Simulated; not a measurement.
# Stack of 2H-MoSe2 under 2H-VSSe, unshifted in a perpendicular field, part 3 of 4

Aim: how the stack of 2H-MoSe2 under 2H-VSSe, unshifted screens a field along its normal, and what the field does to its bands. A positive field points along +c.

Plane-wave DFT, PBE-D3(BJ), built-in PAW (the session's first sound run).

So far. Step 5 (Single point, field -0.05 V/Å): The dipole is -0.0596 e·Å, -0.0303 e·Å from its value without field. Step 6 (Atoms held, field 0.1 V/Å): The dipole is 0.0302 e·Å, 0.0595 e·Å from its value without field.

### Step 7. Atoms held, field 0.2 V/Å

input.yaml

```yaml
crystal:
  lattice:
    - [3.2497753414, 0.0, 0.0]
    - [-1.6248876707, 2.8143880022, 0.0]
    - [0.0, 0.0, 28.0806164524]
  atoms:
    - { symbol: Se, position: [0.3333333333, 0.6666666667, 0.3205057843] }
    - { symbol: Mo, position: [0.0, 0.0, 0.3805671878] }
    - { symbol: Se, position: [0.3333333333, 0.6666666667, 0.4406114238] }
    - { symbol: Se, position: [0.3333333333, 0.6666666667, 0.5702826368], spin: -0.05 }
    - { symbol: V, position: [0.0, 0.0, 0.6290626368], spin: 0.75 }
    - { symbol: S, position: [0.3333333333, 0.6666666667, 0.6794942157], spin: -0.01 }
magnetization:
  spin_polarized: true
kpoints:
  mp_grid: { grid: [18, 18, 1] }
  band_path:
    path: [[0, 0, 0], [0.5, 0, 0], [0.33333333, 0.33333333, 0], [0, 0, 0]]
    npoints: 16
hamiltonian:
  xc: pbe
  dispersion: d3bj
scf:
  occupations: { method: fermi_dirac, width: 0.02585 }
  convergence: { dr2_threshold: 1.0e-10 }
efield:
  axis: 3
  dipole_correction: true
  ramp_position: 0.9555
  ramp_width: 0.0837
  amplitude: 0.2
output:
  write_potential: true
  write_density: true
  volumetric_format: npy
```

Command:

```
$ dft run input.yaml --threads 4 --pin off --max-ram 12288MiB --backend cpu --events-out ev --progress --plain --runs-dir out
```

Numbers of over 12 decimals in the logs are rounded to 6 here.

What it wrote:

```text
[...]
Crystal: 6 atoms, lattice volume = 256.829 Å³
Basis set: ecut = 420 eV, 5109 PW (Γ)
Bands: 50, of which v1, the nominal top of the filled ones, is band 41 counted from 1 (40 counted from 0)
Symmetry: 6 space group operations
k-points: 37 of 324 (time reversal used)
[...]
Starting moments: Σ|m| = 0.81 μB on 3 of 6 sites
[...]
k-point 0 ↑: bands = [... 37 lower, 1.1111, 1.1111, 1.5390, 2.1366, 4.5162, 4.5162, 4.7585, 4.7585, ... 5 higher]
  k-point 1 ↑: bands = [... 37 lower, 1.0633, 1.0921, 1.5550, 2.1149, 4.4136, 4.5271, 4.5495, 4.7196, ... 5 higher]
  k-point 2 ↑: bands = [... 37 lower, 0.9406, 1.1013, 1.5533, 2.0377, 4.0631, 4.2356, 4.3956, 4.4264, ... 5 higher]
  k-point 36 ↓: bands = [... 37 lower, -0.4015, 0.6895, 1.8838, 2.6940, 3.5460, 3.7543, 4.2818, 4.5989, ... 5 higher]
[key lines of the parts left out:]
SCF converged after 21 iterations
Magnetization: 0.9360 μB (40.9680 up, 40.0320 down)
Free energy (F): -25184.328989 eV
Fermi energy:    2.069196 eV
Dipole field:    D = 0.061617 V/Å  (p = 0.087455 e·Å, saw-weighted, corrected)
```

Wall time 47 s (4 threads of Intel Xeon Platinum 8488C (Sapphire Rapids), shared host); peak memory 1.3 GiB; 3 min of CPU time.

The dipole is 0.0875 e·Å, 0.117 e·Å from its value without field.

### Step 8. Single point, field 0.3 V/Å

input.yaml, as its differences from that of step 7:

```diff
@@ -28,6 +28,8 @@
   dipole_correction: true
-  ramp_position: 0.9555
-  ramp_width: 0.0837
-  amplitude: 0.2
+  ramp_position: 0.9529
+  ramp_width: 0.0888
+  amplitude: 0.3
 output:
+  dos: { projected: true, e_range: [-6, 5] }
+  bader: true
   write_potential: true
@@ -35 +37,2 @@
   volumetric_format: npy
+  elf: true
```

What it wrote:

```text
[...]
Crystal: 6 atoms, lattice volume = 256.829 Å³
Basis set: ecut = 420 eV, 5109 PW (Γ)
Bands: 50, of which v1, the nominal top of the filled ones, is band 41 counted from 1 (40 counted from 0)
Symmetry: 6 space group operations
k-points: 37 of 324 (time reversal used)
[...]
Starting moments: Σ|m| = 0.81 μB on 3 of 6 sites
[...]
--- Bader charges: 6 sites ---
  site symbol  charge [e]  shift [e]    m [muB]
     0     Se     -0.4950     0.0005     0.0000
     1     Mo      0.9602     0.0011    -0.0007
     2     Se     -0.4697     0.0005    -0.0005
     3     Se     -0.5975     0.0006    -0.0346
     4      V      1.3450     0.0017     0.9023
     5      S     -0.7430     0.0012     0.0671
  estimated error of the sums over rays = 8.2e-4 e
[key lines of the parts left out:]
SCF converged after 20 iterations
Magnetization: 0.9337 μB (40.9668 up, 40.0332 down)
Free energy (F): -25184.340565 eV
Fermi energy:    2.126876 eV
Dipole field:    D = 0.101458 V/Å  (p = 0.144002 e·Å, saw-weighted, corrected)
```

Wall time 55 s (4 threads); peak memory 1.4 GiB; 3.6 min of CPU time.

The dipole is 0.144 e·Å, 0.173 e·Å from its value without field.

### Step 9. Response, atoms held

This step: plane-wave DFT, PBE-D3(BJ), built-in PAW; response to a field along the normal, atoms held.

The dipoles give the slope, and the difference of two potentials shows where the field is screened.

This step gave:

| Property | Result |
| --- | --- |
| equivalent conductor thickness p/(ε₀AE) | 11.85 Å |
| distance between the outer atoms | 10.08 Å |

Table of dipole of the cell by applied field:

| applied field (V/Å) | dipole of the cell (e·Å) |
| --- | --- |
| -0.050 | -0.0596 |
| 0.000 | -0.0293 |
| 0.050 | 6.8e-4 |
| 0.100 | 0.0302 |
| 0.200 | 0.0875 |
| 0.300 | 0.144 |

Total moment against applied field:

| applied field (V/Å) | total moment (μB) |
| --- | --- |
| -0.050 | 0.938 |
| 0.000 | 0.938 |
| 0.050 | 0.938 |
| 0.100 | 0.937 |
| 0.200 | 0.936 |
| 0.300 | 0.934 |

Local field over the applied field, running mean. From the potentials at -0.05 and 0.05 V/Å; running mean over 2.5 Å. Local field over applied field against z:

| z (Å) | local field over applied field |
| --- | --- |
| 4.5 | 0.998 |
| 5.0 | 0.995 |
| 5.5 | 0.985 |
| 6.0 | 0.960 |
| 6.5 | 0.899 |
| 7.0 | 0.783 |
| 7.5 | 0.622 |
| 8.0 | 0.446 |
| 8.5 | 0.275 |
| 9.0 | 0.145 |
| 9.5 | 0.0747 |
| 10.0 | 0.0383 |
| 10.5 | 0.0221 |
| 11.0 | 0.0203 |
| 11.5 | 0.0161 |
| 12.0 | 0.0131 |
| 12.5 | 0.0367 |
| 13.0 | 0.0697 |
| 13.5 | 0.0976 |
| 14.0 | 0.111 |
| 14.5 | 0.107 |
| 15.0 | 0.0862 |
| 15.5 | 0.0538 |
| 16.0 | 0.0258 |
| 16.5 | 0.0150 |
| 17.0 | 0.0125 |
| 17.5 | 0.0101 |
| 18.0 | 0.0254 |
| 18.5 | 0.0564 |
| 19.0 | 0.133 |
| 19.5 | 0.274 |
| 20.0 | 0.453 |
| 20.5 | 0.631 |
| 21.0 | 0.796 |
| 21.5 | 0.911 |
| 22.0 | 0.966 |
| 22.5 | 0.988 |
| 23.0 | 0.996 |
| 23.5 | 0.999 |

The induced electron density oscillates, so the rows of the table below give means over windows of 1 Å about each position, cut where the curve ends. Its maxima inside the range that stand out by 2 % of the span (Å: e/Å³ per V/Å): 7.9: 0.00356, 10.7: 0.00131, 15.1: 8.6e-4, 17.4: -9.0e-5, 18.0: 0.00111, 19.2: -4.6e-4. Its minima: 10.1: -8.7e-4, 13.3: -8.0e-4, 17.0: -5.4e-4, 17.6: -3.7e-4, 18.7: -0.00110, 20.0: -0.00386.

Electrons, planar mean, per unit field. The induced electron density by z; means over each step:

| z (Å) | induced electron density (e/Å³ per V/Å) |
| --- | --- |
| 5 | 2.8e-5 |
| 6 | 2.3e-4 |
| 7 | 0.00139 |
| 8 | 0.00295 |
| 9 | 8.7e-4 |
| 10 | -3.4e-4 |
| 11 | 4.5e-4 |
| 12 | -1.8e-4 |
| 13 | -4.9e-4 |
| 14 | -2.1e-4 |
| 15 | 6.8e-4 |
| 16 | 1.9e-4 |
| 17 | -2.3e-4 |
| 18 | 2.4e-4 |
| 19 | -8.7e-4 |
| 20 | -0.00320 |
| 21 | -0.00130 |
| 22 | -1.8e-4 |
| 23 | -1.9e-5 |

By hand: between -0.05 and 0.05 V/Å the dipole changes by 0.06028 e·Å, a slope of 0.6028 e·Å²/V. A perfect conductor of thickness t has p = ε₀AEt, so t = 180.95 × 0.6028 / 9.146 = 11.93 Å (e/ε₀ = 180.95 V·Å, A in Å²).

The induced dipole is that of a conductor 11.85 Å thick.

### Step 10. Field on, atoms free, field 0.1 V/Å

This step: plane-wave DFT, PBE-D3(BJ), built-in PAW.

Now the atoms may follow the field. A weak field makes forces of meV/Å to tens of meV/Å, so the force tolerance is set well below the usual one.

input.yaml, the sections that differ from step 8:

```yaml
kpoints:
  mp_grid: { grid: [12, 12, 1] }
efield:
  axis: 3
  dipole_correction: true
  ramp_position: 0.9555
  ramp_width: 0.0837
  amplitude: 0.1
relax:
  f_tol: 0.001
  max_steps: 60
output:
  write_potential: true
  write_density: true
  volumetric_format: npy
# crystal, magnetization, hamiltonian, scf: as in step 8
```

What it wrote:

```text
[...]
Crystal: 6 atoms, lattice volume = 256.829 Å³
Basis set: ecut = 420 eV, 5109 PW (Γ), exchange–correlation on 48×48×384 points (8 copies of the dense FFT grid, shifted against one another)
Bands: 50, of which v1, the nominal top of the filled ones, is band 41 counted from 1 (40 counted from 0)
Symmetry: 6 space group operations
k-points: 19 of 144 (time reversal used)
[...]
Starting moments: Σ|m| = 0.81 μB on 3 of 6 sites
[...]
SCF iter   1: F=—  HF=-25184.313169 eV  |F-HF|=—  |Δ(HF+E_count)|=         —  Δρ=2.07e-2 (↑2.07e-2 ↓1.97e-2)  dr2=7.37e0  dr2_m=1.97e-2  M=0.576 μB ∫|m|=0.723 μB  β_m=1.00  ethr=3.10e-3  p=0.063 e·Å  D=4.43e-2 V/Å  ΔV_dip=-1.24 eV  dr2_dipole=3.65e-1  V_vac-E_F(+/−)=6.66/5.40 eV  ⟨swp⟩=9.1  Hψ=8050  notcnv=0
[...]
SCF iter  22: F=-25184.323292 eV  HF=-25184.323292 eV  |F-HF|=2.00e-10  |Δ(HF+E_count)|=  1.46e-11  Δρ=3.96e-8 (↑3.96e-8 ↓3.38e-8)  dr2=2.16e-12  dr2_m=2.68e-12  M=0.923 μB ∫|m|=1.149 μB  ethr=1.00e-12  p=0.030 e·Å  D=2.11e-2 V/Å  ΔV_dip=-0.59 eV  dr2_dipole=2.37e-13  V_vac-E_F(+/−)=6.39/4.47 eV  ⟨swp⟩=5.0  Hψ=8209  notcnv=0
SCF 1 converged in 22 iterations: F = -25184.323292 eV  dr2 = 2.16e-12
[...]
relax step   1: F+E_penalty+E_count = -25184.32329157 eV  Δ(F+E_penalty+E_count) = +0.000e0 eV  max|allowed force component| = 1.008e-2 eV/Å  Δτ_max = 0.0000 Å  (22 SCF iters, accepted)
[...]
SCF iter  14: F=-25184.323297 eV  HF=-25184.323297 eV  |F-HF|=1.20e-10  |Δ(HF+E_count)|=  5.93e-10  Δρ=5.32e-8 (↑5.32e-8 ↓4.65e-8)  dr2=6.01e-12  dr2_m=3.91e-12  M=0.925 μB ∫|m|=1.152 μB  ethr=1.00e-12  p=0.030 e·Å  D=2.11e-2 V/Å  ΔV_dip=-0.59 eV  dr2_dipole=1.11e-16  V_vac-E_F(+/−)=6.39/4.47 eV  ⟨swp⟩=5.5  Hψ=8479  notcnv=0
SCF 2 converged in 14 iterations: F = -25184.323297 eV  dr2 = 6.01e-12
relax step   2: F+E_penalty+E_count = -25184.32329671 eV  Δ(F+E_penalty+E_count) = -5.143e-6 eV  max|allowed force component| = 6.733e-3 eV/Å  Δτ_max = 0.0035 Å  (14 SCF iters, accepted)
SCF iter   1: F=—  HF=-25184.323301 eV  |F-HF|=—  |Δ(HF+E_count)|=         —  Δρ=8.67e-5 (↑6.86e-5 ↓8.67e-5)  dr2=4.13e-5  dr2_m=3.01e-6  M=0.924 μB ∫|m|=1.151 μB  β_m=1.00  ethr=5.45e-7  p=0.030 e·Å  D=2.11e-2 V/Å  ΔV_dip=-0.59 eV  dr2_dipole=1.38e-7  V_vac-E_F(+/−)=6.39/4.47 eV  ⟨swp⟩=2.1  Hψ=3465  notcnv=0  defer=39
[...]
SCF iter  13: F=-25184.323301 eV  HF=-25184.323301 eV  |F-HF|=8.37e-11  |Δ(HF+E_count)|=  2.15e-10  Δρ=4.85e-8 (↑2.38e-8 ↓4.85e-8)  dr2=6.28e-12  dr2_m=2.24e-12  M=0.924 μB ∫|m|=1.152 μB  ethr=1.00e-12  p=0.030 e·Å  D=2.11e-2 V/Å  ΔV_dip=-0.59 eV  dr2_dipole=7.72e-15  V_vac-E_F(+/−)=6.39/4.47 eV  ⟨swp⟩=5.0  Hψ=8240  notcnv=0
SCF 3 converged in 13 iterations: F = -25184.323301 eV  dr2 = 6.28e-12
relax step   3: F+E_penalty+E_count = -25184.32330067 eV  Δ(F+E_penalty+E_count) = -3.959e-6 eV  max|allowed force component| = 1.666e-3 eV/Å  Δτ_max = 0.0022 Å  (13 SCF iters, accepted)
SCF iter   1: F=—  HF=-25184.323300 eV  |F-HF|=—  |Δ(HF+E_count)|=         —  Δρ=1.57e-5 (↑1.28e-5 ↓1.57e-5)  dr2=1.57e-6  dr2_m=8.32e-8  M=0.924 μB ∫|m|=1.152 μB  β_m=1.00  ethr=1.94e-8  p=0.030 e·Å  D=2.11e-2 V/Å  ΔV_dip=-0.59 eV  dr2_dipole=2.18e-9  V_vac-E_F(+/−)=6.39/4.47 eV  ⟨swp⟩=2.1  Hψ=3184  notcnv=0  defer=39
[...]
SCF iter   9: F=-25184.323301 eV  HF=-25184.323301 eV  |F-HF|=3.31e-10  |Δ(HF+E_count)|=  3.89e-10  Δρ=1.10e-7 (↑5.74e-8 ↓1.10e-7)  dr2=4.13e-11  dr2_m=1.09e-11  M=0.924 μB ∫|m|=1.152 μB  ethr=1.00e-12  p=0.030 e·Å  D=2.11e-2 V/Å  ΔV_dip=-0.59 eV  dr2_dipole=1.06e-16  V_vac-E_F(+/−)=6.39/4.47 eV  ⟨swp⟩=5.0  Hψ=8413  notcnv=0
SCF 4 converged in 9 iterations: F = -25184.323301 eV  dr2 = 4.13e-11
relax step   4: F+E_penalty+E_count = -25184.32330096 eV  Δ(F+E_penalty+E_count) = -2.893e-7 eV  max|allowed force component| = 2.464e-4 eV/Å  Δτ_max = 0.0004 Å  (9 SCF iters, accepted)
[...]
the band table was solved once a step of the walk had ended and its energy, with any forces and stress, was formed, with the checks that follow a solve (9261 applications of the Hamiltonian). They found nothing against the state; the energy, forces and stress were not computed again (output.eigenvalues in the input reference)
[...]
SCF converged after 9 iterations
Stability not checked: this state was not tested for a lower state beside it, because the mixer in use, unlike msr1, does not test its closes by its own steps (another_mixer; see scf.mixing.algorithm and scf.lower_state_search)
Magnetization: 0.9244 μB (40.9622 up, 40.0378 down)
Absolute magnetization: 1.1477 μB (∫|ρ↑−ρ↓|, with the PAW one-centre terms)
[...]
Per-site moments (μB) at R_I (Å): [(8.238191198600373e-5, 1.040559), (-0.0007363, 1.040526), (-0.000185266, 1.040526), (-0.052811, 1.031035), (0.772119, 0.969818), (-0.00527766, 0.969818)]
Free energy (F): -25184.323301 eV
[...]
Internal energy: -25184.320760 eV  (E = F + TS)
E sigma→0 (E₀):  -25184.322030 eV
Entropy (-TS):   -0.002541 eV (-0.424 meV/atom)
Fermi energy:    2.017881 eV
Dipole field:    D = 0.021107 V/Å  (p = 0.029958 e·Å, saw-weighted, corrected)
Work function:   not extracted (applied field tilts the vacuum); planar V_es + V_field profile in the machine report
[...]
--- Forces (eV/Å), atoms counted from 1 ---
  atom   1  Se    -0.00000000     0.00000000    -0.00000629
  atom   2  Mo     0.00000000    -0.00000000    -0.00004465
  atom   3  Se    -0.00000000     0.00000000    -0.00000511
  atom   4  Se     0.00000000     0.00000000     0.00007406
  atom   5  V      0.00000000    -0.00000000    -0.00024596
  atom   6  S     -0.00000000     0.00000000     0.00023036
  max |Σ_I F_I| component: 2.41e-6 eV/Å
--- Band table (eV; the first three rows and the last of 38) ---
  k-point 0 ↑: bands = [... 37 lower, 1.0722, 1.0722, 1.5687, 2.0939, 4.4706, 4.4706, 4.7221, 4.7221, ... 5 higher]
  k-point 1 ↑: bands = [... 37 lower, 0.9698, 1.1019, 1.5837, 2.0418, 4.2431, 4.3204, 4.4590, 4.6375, ... 5 higher]
  k-point 2 ↑: bands = [... 37 lower, 0.7616, 1.0661, 1.4602, 1.8402, 3.6043, 4.0145, 4.0736, 4.1363, ... 5 higher]
  k-point 18 ↓: bands = [... 37 lower, -0.3652, 0.6456, 1.9251, 2.6500, 3.5868, 3.7040, 4.3059, 4.5713, ... 5 higher]
--- Relaxed structure (4 steps of the walk, 4 accepted, 0 SCFs on fresh bases) ---
  F+E_penalty+E_count = -25184.32330096 eV   max|allowed force component| = 2.464e-4 eV/Å
  atoms:
    - { symbol: Se, position: [0.333333, 0.666667, 0.320475] }
    - { symbol: Mo, position: [0, -3.7007434155248937e-17, 0.380521] }
    - { symbol: Se, position: [0.333333, 0.666667, 0.440563] }
    - { symbol: Se, position: [0.333333, 0.666667, 0.570298] }
    - { symbol: V, position: [0, -3.700743415524895e-17, 0.629107] }
    - { symbol: S, position: [0.333333, 0.666667, 0.679560] }
```

Elapsed: 48 s, on 4 threads; peak memory 0.93 GiB; 3.1 min of CPU time.

Hardly anything moved in the relaxation; the energy changed by under 0.2 meV an atom.

Numbers from this step:

```
energy at zero smearing : -25184.3220 eV
total moment            : 0.9244 μB
site moments            : 8.24e-5, -7.36e-4, -1.85e-4, -0.05281, 0.7721, -0.005278 μB
dipole along the normal : 0.02996 e·Å
```

The relaxation took 4 steps and lowered the energy by 9.4e-6 eV; the largest force on the free atoms ends at 2.5e-4 eV/Å.

The dipole is 0.0300 e·Å, 0.0593 e·Å from its value without field.

### Step 11. Field on, atoms free, field -0.1 V/Å

The opposite sign, again from the field-free geometry; the difference of the two cancels what relaxes without a field.

input.yaml, as its differences from that of step 10:

```diff
@@ -27,3 +27,3 @@
   ramp_width: 0.0837
-  amplitude: 0.1
+  amplitude: -0.1
 relax:
```

What it wrote:

```text
[...]
Crystal: 6 atoms, lattice volume = 256.829 Å³
Basis set: ecut = 420 eV, 5109 PW (Γ), exchange–correlation on 48×48×384 points (8 copies of the dense FFT grid, shifted against one another)
Bands: 50, of which v1, the nominal top of the filled ones, is band 41 counted from 1 (40 counted from 0)
Symmetry: 6 space group operations
[...]
atoms:
    - { symbol: Se, position: [0.333333, 0.666667, 0.320479] }
    - { symbol: Mo, position: [0, -3.7007434155248937e-17, 0.380554] }
    - { symbol: Se, position: [0.333333, 0.666667, 0.440588] }
    - { symbol: Se, position: [0.333333, 0.666667, 0.570277] }
    - { symbol: V, position: [0, -3.700743415524895e-17, 0.629047] }
    - { symbol: S, position: [0.333333, 0.666667, 0.679579] }
[key lines of the parts left out:]
SCF converged after 12 iterations
Magnetization: 0.9278 μB (40.9639 up, 40.0361 down)
Free energy (F): -25184.329350 eV
Fermi energy:    1.979827 eV
Dipole field:    D = -0.064176 V/Å  (p = -0.091086 e·Å, saw-weighted, corrected)
```

Elapsed: 58 s, on 4 threads; peak memory 0.93 GiB.

No atom moved by 0.005 Å in the relaxation.

This step gave:

```yaml
energy_at_zero_smearing: -25184.3279 eV
total_moment: 0.9278 μB
site_moments: 9.59e-5, -0.001036, -1.55e-4, -0.05282, 0.7765, -0.006376 μB
dipole_along_the_normal: -0.09109 e·Å
```

The relaxation took 5 steps and lowered the energy by 4.2e-5 eV; the largest force on the free atoms ends at 6.0e-5 eV/Å.

The dipole is -0.0911 e·Å, -0.0618 e·Å from its value without field.

### Step 12. Response, atoms relaxed

This step: plane-wave DFT, PBE-D3(BJ), built-in PAW; response to a field along the normal, atoms relaxed.

The same analysis on the two relaxed runs holds the ionic part too; their mesh is coarser, so small differences from the held value can come from that.

Numbers from this step:

```
equivalent conductor thickness p/(ε₀AE) : 11.97 Å
```

Dipole of the cell against applied field:

| applied field (V/Å) | dipole of the cell (e·Å) |
| --- | --- |
| -0.1000 | -0.0911 |
| 0.1000 | 0.0300 |

Total moment against applied field:

| applied field (V/Å) | total moment (μB) |
| --- | --- |
| -0.1000 | 0.928 |
| 0.1000 | 0.924 |

Local field over the applied field, running mean. From the potentials at -0.1 and 0.1 V/Å; running mean over 2.5 Å. Table of local field over applied field by z:

| z (Å) | local field over applied field |
| --- | --- |
| 4.5 | 0.998 |
| 5.0 | 0.995 |
| 5.5 | 0.985 |
| 6.0 | 0.959 |
| 6.5 | 0.898 |
| 7.0 | 0.779 |
| 7.5 | 0.618 |
| 8.0 | 0.438 |
| 8.5 | 0.248 |
| 9.0 | 0.103 |
| 9.5 | 0.0832 |
| 10.0 | 0.0761 |
| 10.5 | 0.0328 |
| 11.0 | 0.0478 |
| 11.5 | 0.0631 |
| 12.0 | 0.0242 |
| 12.5 | 0.00359 |
| 13.0 | 0.0643 |
| 13.5 | 0.0966 |
| 14.0 | 0.114 |
| 14.5 | 0.0874 |
| 15.0 | 0.0829 |
| 15.5 | 0.0737 |
| 16.0 | 0.0493 |
| 16.5 | -0.00984 |
| 17.0 | -0.0554 |
| 17.5 | -0.0351 |
| 18.0 | -0.00842 |
| 18.5 | 0.0327 |
| 19.0 | 0.136 |
| 19.5 | 0.328 |
| 20.0 | 0.482 |
| 20.5 | 0.629 |
| 21.0 | 0.778 |
| 21.5 | 0.906 |
| 22.0 | 0.965 |
| 22.5 | 0.988 |
| 23.0 | 0.996 |
| 23.5 | 0.999 |

Electrons, planar mean, per unit field. The induced electron density by z:

z (Å), induced electron density (e/Å³ per V/Å) and a bar from the least value:
```
      4.5     0.0000 ###########
      5.0     0.0000 ###########
      5.5     0.0001 ###########
      6.0     0.0002 ###########
      6.5     0.0005 ###########
      7.0     0.0013 ############
      7.5     0.0027 #############
      8.0     0.0037 ##############
      8.5     0.0026 #############
      9.0     0.0012 ############
      9.5     0.0006 ############
     10.0     0.0049 ###############
     10.5     0.0047 ###############
     11.0    -0.0054 ######
     11.5    -0.0024 #########
     12.0     0.0112 #####################
     12.5    -0.0112 #
     13.0    -0.0046 #######
     13.5    -0.0017 ##########
     14.0    -0.0005 ###########
     14.5     0.0001 ###########
     15.0    -0.0002 ###########
     15.5    -0.0055 ######
     16.0    -0.0017 #########
     16.5     0.0053 ################
     17.0    -0.0090 ###
     17.5    -0.0126 
     18.0     0.0218 ##############################
     18.5     0.0048 ###############
     19.0     0.0002 ###########
     19.5    -0.0021 #########
     20.0    -0.0048 #######
     20.5    -0.0029 ########
     21.0    -0.0012 ##########
     21.5    -0.0004 ###########
     22.0    -0.0002 ###########
     22.5    -0.0001 ###########
     23.0     0.0000 ###########
     23.5     0.0000 ###########
```

The induced dipole is that of a conductor 11.97 Å thick.

(Part 3 of 4 ends here.)

[Logs are printed without paths, hosts, clocks, repeated set-up lines and the standing remarks that a program may print on its own settings, such as how far it seeks lower states.]

[Hosts, paths, dates, database ids (printed as entryN), source tags and the programs' standing remarks are cut or masked in the printed files.]

[Maps of the electrostatic potential energy from the program leave out the sawtooth potential of an applied field or a dipole correction, so their vacuum need not be flat; planar profiles and work functions include it.]
